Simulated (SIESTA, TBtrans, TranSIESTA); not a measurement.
# 3 layers of Ir in Fe(110), on the host's in-plane sites: electron transport, part 2 of 4

Aim: the magnetoresistance of 3 layers of Ir in Fe(110), on the host's in-plane sites. The current runs along the third cell vector; the first and last atoms are layers of the leads.

SIESTA 5.4.2, TranSIESTA 5.4.2 and TBtrans 5.4.2; LDA, numerical atomic orbitals (SZP), PseudoDojo norm-conserving files converted to PSML; Green functions with half-infinite leads (the session's first sound run).

So far. Step 2 (One principal layer of the lead): SIESTA lists orbital radii in bohr. The longest on the lead's atoms, 6.52 bohr, is 3.45 Å, so two such orbitals overlap up to 6.90 Å; the nearest atoms of layers two apart are 10.11 Å apart. The projectors of the pseudopotentials let the Hamiltonian reach a little farther than the overlap.

**3. The junction at zero bias, case parallel**

This step: LDA, numerical atomic orbitals (SZP), PseudoDojo norm-conserving files converted to PSML; open system by non-equilibrium Green functions (TranSIESTA 5.4.2).

The scattering region is made self-consistent with the leads attached; the density comes from a contour in the complex plane, and the charge is free to flow in or out.

DEV.fdf

```
SystemLabel DEV
NumberOfAtoms 16
NumberOfSpecies 2
%block ChemicalSpeciesLabel
  1 26 Fe
  2 77 Ir
%endblock ChemicalSpeciesLabel
LatticeConstant 1.0 Ang
%block LatticeVectors
  2.830000 0.000000 0.000000
  1.415000 2.001112 0.000000
  0.000000 0.000000 33.690482
%endblock LatticeVectors
AtomicCoordinatesFormat Ang
%block AtomicCoordinatesAndAtomicSpecies
  0.000000 0.000000 1.000556 1
  1.415000 0.000000 3.001668 1
  0.000000 0.000000 5.002780 1
  1.415000 0.000000 7.003893 1
  0.000000 0.000000 9.005005 1
  1.415000 0.000000 11.006117 1
  0.000000 0.000000 13.286010 2
  1.415000 0.000000 15.844685 2
  0.000000 0.000000 18.403359 2
  1.415000 0.000000 20.683253 1
  0.000000 0.000000 22.684365 1
  1.415000 0.000000 24.685477 1
  0.000000 0.000000 26.686589 1
  1.415000 0.000000 28.687701 1
  0.000000 0.000000 30.688814 1
  1.415000 0.000000 32.689926 1
%endblock AtomicCoordinatesAndAtomicSpecies
%block DM.InitSpin
  1 2.50
  2 2.50
  3 2.50
  4 2.50
  5 2.50
  6 2.50
  10 2.50
  11 2.50
  12 2.50
  13 2.50
  14 2.50
  15 2.50
  16 2.50
%endblock DM.InitSpin
XC.Functional LDA
XC.Authors PW92
PAO.BasisSize SZP
PAO.EnergyShift 0.01 Ry
PAO.SplitNorm 0.15
Mesh.Cutoff 300 Ry
ElectronicTemperature 300 K
Spin polarized
MaxSCFIterations 200
SCF.MustConverge true
SCF.DM.Tolerance 0.002
SCF.H.Tolerance 0.03 eV
TS.SCF.DM.Tolerance 0.0001
TS.SCF.H.Tolerance 2.205e-04 Ry
SCF.Mixer.Method Pulay
SCF.Mixer.Weight 0.05
SCF.Mixer.History 10
WriteMullikenPop 1
%block kgrid.MonkhorstPack
  10 0 0 0.0
  0 10 0 0.0
  0 0 2 0.0
%endblock kgrid.MonkhorstPack
%block TS.Elecs
  Left
  Right
%endblock TS.Elecs
%block TS.Elec.Left
  HS ELEC.TSHS
  DM-init bulk
  chemical-potential Left
  semi-inf-direction -A3
  electrode-position 1
  bulk true
  Eta 0.0001 eV
  Out-of-core true
  tbt.Out-of-core false
%endblock TS.Elec.Left
%block TS.Elec.Right
  HS ELEC.TSHS
  DM-init bulk
  chemical-potential Right
  semi-inf-direction +A3
  electrode-position end -1
  bulk true
  Eta 0.0001 eV
  Out-of-core true
  tbt.Out-of-core false
%endblock TS.Elec.Right
%block TS.ChemPots
  Left
  Right
%endblock TS.ChemPots
%block TS.ChemPot.Left
  mu V/2
  contour.eq
    begin
      C-Left
      T-Left
    end
%endblock TS.ChemPot.Left
%block TS.Contour.C-Left
  part circle
  from -120.0 eV + V/2 to -10 kT + V/2
  points 40
  method g-legendre
%endblock TS.Contour.C-Left
%block TS.Contour.T-Left
  part tail
  from prev to inf
  points 10
  method g-fermi
%endblock TS.Contour.T-Left
%block TS.ChemPot.Right
  mu -V/2
  contour.eq
    begin
      C-Right
      T-Right
    end
%endblock TS.ChemPot.Right
%block TS.Contour.C-Right
  part circle
  from -120.0 eV - V/2 to -10 kT - V/2
  points 40
  method g-legendre
%endblock TS.Contour.C-Right
%block TS.Contour.T-Right
  part tail
  from prev to inf
  points 10
  method g-fermi
%endblock TS.Contour.T-Right
TS.Elecs.Neglect.Principal true
TS.Contours.Eq.Pole 2.5 eV
%block TS.Contours.nEq
  neq
%endblock TS.Contours.nEq
%block TS.Contour.nEq.neq
  part line
  from -|V|/2 - 5 kT to |V|/2 + 5 kT
  delta 0.02 eV
  method mid-rule
%endblock TS.Contour.nEq.neq
Diag.ParallelOverK true
SaveElectrostaticPotential true
DM.UseSaveDM true
SolutionMethod transiesta
TS.Voltage 0 eV
TS.SCF.dQ.Converge false
TS.Contours.nEq.Eta 0.005 eV
```

The run is started by

```bash
$ OMP_NUM_THREADS=1 mpirun -n 4 siesta DEV.fdf > parallel.scf0.out
```

The program printed:

```text
[set-up: chosen lines alone; mixer, timer, moment and ruler lines and repeats of a warning are left out throughout]
                           *  WELCOME TO SIESTA  *
reinit: Reading from file DEV.fdf
reinit: System Label: DEV
Semicore shell(s) with  8 electrons included in the valence for Fe
Semicore shell(s) with  8 electrons included in the valence for Ir
# WARNING: This information might be incomplete!
siesta: System type = bulk
initatomlists: Number of atoms, orbitals, and projectors:     16   208   330
redata: Spin configuration                          = collinear
redata: Mesh Cutoff                                 =   300.0000 Ry
redata: Max. number of SCF Iter                     =      200
Total number of electrons:   259.000000
siesta: k-grid: Number of k-points = 116
Electrode: Left has very few k-points in the semi-infinite direction, at least 20 is recommended.
ts: Voltage                                         =    0.0000 Volts
ts: Electronic temperature                          =  300.000000 K
ts: Solution method                                 =    BTD
ts:           >> Electrodes <<
ts: >> Left
ts:   Semi-infinite direction for electrode         = negative wrt. E3
ts:   Chemical shift                                =    0.000000 eV
ts:   Electronic temperature                        =  300.000000 K
ts:   Bulk H, S in electrode region                 =    T
ts: >> Right
ts:   Semi-infinite direction for electrode         = positive wrt. E3
ts:   Chemical shift                                =    0.000000 eV
ts:   Electronic temperature                        =  300.000000 K
ts:   Bulk H, S in electrode region                 =    T
ts:            >> Residual contour <<
ts:    Number of poles                              =   16
ts:          >> Equilibrium contour <<
 Left principal cell is perfect!
 Right principal cell is perfect!
Attempting to read DM, EDM from TSDE file... Failed...
Attempting to read DM from file... Failed...
transiesta: Initialization run using siesta
InitMesh: MESH = 30 x 24 x 360 = 259200
InitMesh: Mesh cutoff (required, used) =   300.000   315.568 Ry
[...]
iscf     Eharris(eV)        E_KS(eV)     FreeEng(eV)     dDmax    Ef(eV) dHmax(eV)
   scf:    1   -43622.898258   -50323.928641   -50323.958289  0.953254 -1.536455**********
   scf:    2   447651.273516   100464.890617   100464.883384  7.744314-17.212032**********
   scf:    3   -69734.962394   -44128.996403   -44129.030819  7.345603 -1.390669**********
   scf:    4   -54187.641487   -51999.638261   -51999.684010  0.702412 -3.453851803.518583
   scf:    5   -51400.604291   -51937.612717   -51937.665418  0.369158 -3.212206853.769492
   scf:    6   -53944.595583   -53586.058309   -53586.087687  0.233309 -2.801773120.960652
   scf:    7   -53014.210456   -53363.013052   -53363.046160  0.089346 -3.156908342.361232
   scf:    8   -53576.471664   -53478.345776   -53478.376054  0.052649 -3.135480260.417833
   scf:    9   -47874.291750   -52069.134842   -52069.164129  0.611619 -2.778126824.718214
   scf:   10   -54155.112781   -53487.351021   -53487.387785  0.215729 -3.439991261.288103
   scf:   11   -53682.517276   -53638.519115   -53638.557104  0.141849 -3.583963 47.165474
   scf:   12   -53621.898307   -53635.772291   -53635.811224  0.077081 -3.945511 94.097690
   scf:   13   -53656.666835   -53654.972963   -53655.011734  0.109415 -5.031630 41.526031
   scf:   14   -53655.097612   -53658.756193   -53658.793867  0.031303 -5.093201 17.372223
   scf:   15   -53658.793300   -53658.929661   -53658.966896  0.012088 -5.049979 20.963327
   scf:   16   -53659.896599   -53659.987943   -53660.026468  0.015576 -5.002713  1.826606
   scf:   17   -53659.937593   -53659.985820   -53660.024092  0.002733 -5.021667  3.543103
   scf:   18   -53659.862698   -53659.940019   -53659.977938  0.007671 -5.055654  6.869623
   scf:   19   -53660.033212   -53659.991471   -53660.029339  0.002597 -5.040912  5.269632
   scf:   20   -53660.078559   -53660.045026   -53660.082915  0.003036 -5.020650  2.672748
   scf:   21   -53660.076807   -53660.069773   -53660.107574  0.004440 -4.995778  0.415114
   scf:   22   -53660.072999   -53660.072607   -53660.110423  0.001473 -4.969600  0.171631
   scf:   23   -53660.072221   -53660.072832   -53660.110615  0.001177 -4.978017  0.445881
   scf:   24   -53660.074374   -53660.073674   -53660.111449  0.000483 -4.972071  0.259832
[... further lines left out ...]
ts-q:   130.770    63.759     0.235    63.759     0.237  0.940E-03  0.285E+02
ts-scf:    9   -64633.413139   -64633.386361   -64633.386361  0.000184 -4.965431  0.073247
ts-q:   130.770    63.759     0.235    63.759     0.237  0.131E-02  0.285E+02
ts-scf:   10   -64633.462200   -64633.424034   -64633.424034  0.000418 -4.965431  0.062165
ts-q:   130.769    63.759     0.236    63.759     0.237  0.561E-03  0.285E+02
ts-scf:   11   -64633.509984   -64633.467536   -64633.467536  0.000759 -4.965431  0.038318
ts-q:   130.769    63.759     0.235    63.759     0.237 -0.204E-03  0.285E+02
ts-scf:   12   -64633.465410   -64633.467012   -64633.467012  0.000213 -4.965431  0.018193
ts-q:   130.769    63.759     0.235    63.759     0.237 -0.127E-03  0.285E+02
ts-scf:   13   -64633.473453   -64633.470179   -64633.470179  0.000158 -4.965431  0.015290
ts-q:   130.769    63.759     0.235    63.759     0.237 -0.239E-05  0.285E+02
ts-scf:   14   -64633.495416   -64633.482708   -64633.482708  0.001003 -4.965431  0.006036
ts-q:   130.769    63.759     0.235    63.759     0.237  0.399E-04  0.285E+02
ts-scf:   15   -64633.480227   -64633.481438   -64633.481438  0.000094 -4.965431  0.004023
ts-q:   130.769    63.759     0.235    63.759     0.237 -0.584E-06  0.285E+02
ts-scf:   16   -64633.478501   -64633.479998   -64633.479998  0.000072 -4.965431  0.003686
ts-q:   130.769    63.759     0.235    63.759     0.237 -0.172E-04  0.285E+02
ts-scf:   17   -64633.485151   -64633.482585   -64633.482585  0.000475 -4.965431  0.007725
ts-q:   130.769    63.759     0.235    63.759     0.237  0.139E-04  0.285E+02
ts-scf:   18   -64633.470764   -64633.476651   -64633.476651  0.000763 -4.965431  0.002293
ts-q:   130.769    63.759     0.235    63.759     0.237  0.419E-04  0.285E+02
ts-scf:   19   -64633.473903   -64633.475257   -64633.475257  0.000235 -4.965431  0.002036
ts-q:   130.769    63.759     0.235    63.759     0.237  0.430E-04  0.285E+02
ts-scf:   20   -64633.475662   -64633.475459   -64633.475459  0.000006 -4.965431  0.002226
SCF Convergence by DM+H criterion
max |DM_out - DM_in|         :     0.0000064121
max |H_out - H_in|      (eV) :     0.0022263596
     Q(TS) - Q(dev)          :     0.0000430016
SCF cycle converged after 20 iterations
[...]
siesta: E_KS(eV) =           -53660.1849
[...]
Max    1.063130    constrained
[...]
Max    1.063130    constrained
[...]
transiesta: Charge distribution, target =    259.00000
Total charge                  [Q]  :    143.74930    115.25074    259.00004
Device                        [D]  :     71.14238     59.62666
Left                          [E1] :    36.12247     27.63613
Left                 / device [C1] :     0.11966      0.11570
Right                         [E2] :    36.12247     27.63613
Right                / device [C2] :     0.12066      0.11639
Other                         [O]  :      0.12168      0.11973
Excess charge                [dQ]  :  4.30016E-05
[...]
siesta: Final energy (eV):
siesta:  Band Struct. =   -9407.213552
siesta:       Kinetic =   23149.076744
siesta:       Hartree =   14668.595333
siesta:         Edftu =       0.000000
siesta:       Eso     =       0.000000
siesta:    Ext. field =       0.000000
siesta:         Exch. =   -7353.856376
siesta:         Corr. =    -624.497513
siesta:     Bulk bias =       0.000000
siesta:   Exch.-corr. =   -7978.353890
siesta:  Ion-electron =  -54318.306339
siesta:       Ion-ion =  -29181.196758
siesta:       Ekinion =       0.000000
siesta: D3 dispersion =       0.000000
siesta:         Total =  -53660.184910
ts:         E-dN  =       0.000000
ts:     Band Stru =   -4720.536673
ts:       Kinetic =   10549.038832
ts:      Ion-elec =  -52691.558976
ts:         Total =  -64633.475459
siesta:         Fermi =      -4.965431
siesta: Atomic forces (eV/Ang):
siesta:      1    0.000000    0.000000   -0.000921
siesta:      2    0.000000   -0.000000    0.006984
siesta:      3   -0.000000   -0.000000   -0.045134
siesta:      4   -0.000000   -0.000000    0.078245
siesta:      5    0.000000    0.000000   -0.027207
siesta:      6   -0.000000    0.000000    1.063130
siesta:      7    0.000000   -0.000000   -0.026344
siesta:      8   -0.000000   -0.000000    0.002067
siesta:      9    0.000000   -0.000000    0.022717
siesta:     10   -0.000000    0.000000   -1.062778
siesta:     11    0.000000    0.000000    0.014928
siesta:     12    0.000000    0.000000    0.009290
siesta:     13    0.000000   -0.000000   -0.043458
siesta:     14   -0.000000   -0.000000    0.010080
siesta:     15    0.000000   -0.000000   -0.006223
siesta:     16   -0.000000   -0.000000    0.000884
siesta: ----------------------------------------
siesta:    Tot   -0.000000    0.000000   -0.003741
[...]
WARNING: BASIS_ENTHALPY and BASIS_HARRIS_ENTHALPY files are deprecated. They will be removed in future releases.
[...]
Mulliken Atomic Populations:
Atom #   charge [q] valence [e]      Sz [e]  Species
     1    -0.000000   16.000000    2.122072  Fe
     2    -0.000001   16.000001    2.122072  Fe
     3    -0.000178   16.000178    2.122011  Fe
     4     0.003202   15.996798    2.123136  Fe
     5    -0.041421   16.041421    2.180057  Fe
     6    -0.090663   16.090663    2.548648  Fe
     7     0.104836   16.895164    0.039703  Ir
     8     0.048433   16.951567   -0.141472  Ir
     9     0.105018   16.894982    0.039722  Ir
    10    -0.090101   16.090101    2.547612  Fe
    11    -0.031213   16.031213    2.167966  Fe
    12    -0.010131   16.010131    2.137594  Fe
    13     0.002372   15.997628    2.123241  Fe
    14    -0.000195   16.000195    2.122060  Fe
    15    -0.000000   16.000000    2.122073  Fe
    16     0.000000   16.000000    2.122073  Fe
-------------------------------------------
 Total    -0.000043               28.498567
[...]
Job completed
Job completed
```

Run time: 3.5 min. Hardware: 4 MPI ranks of Arm Neoverse V1, shared host; peak memory 0.89 GiB.

This step gave:

- orbitals: 208
- excess charge of the open region: 4.30e-5 e

Mulliken moment by atom:

| atom | Mulliken moment (μB) |
| --- | --- |
| Fe1 | 2.12 |
| Fe2 | 2.12 |
| Fe3 | 2.12 |
| Fe4 | 2.12 |
| Fe5 | 2.18 |
| Fe6 | 2.55 |
| Ir7 | 0.04 |
| Ir8 | -0.14 |
| Ir9 | 0.04 |
| Fe10 | 2.55 |
| Fe11 | 2.17 |
| Fe12 | 2.14 |
| Fe13 | 2.12 |
| Fe14 | 2.12 |
| Fe15 | 2.12 |
| Fe16 | 2.12 |

The open region is not held to a fixed charge; it ends 4.3e-5 electron over neutrality, which is small. The largest force on an atom between the electrode layers and over 3 Å from them is 1.1 eV/Å, so this geometry lies well off its minimum at this level.

(Continued in part 3 of 4.)

[Logs are printed without paths, hosts, clocks, repeated set-up lines and the standing remarks that a program may print on its own settings, such as how far it seeks lower states.]

[Hosts, paths, dates, database ids (printed as entryN), source tags and the programs' standing remarks are cut or masked in the printed files.]

[The hand estimate by Mott's formula is printed only where it lies within 25 % of the full integral.]
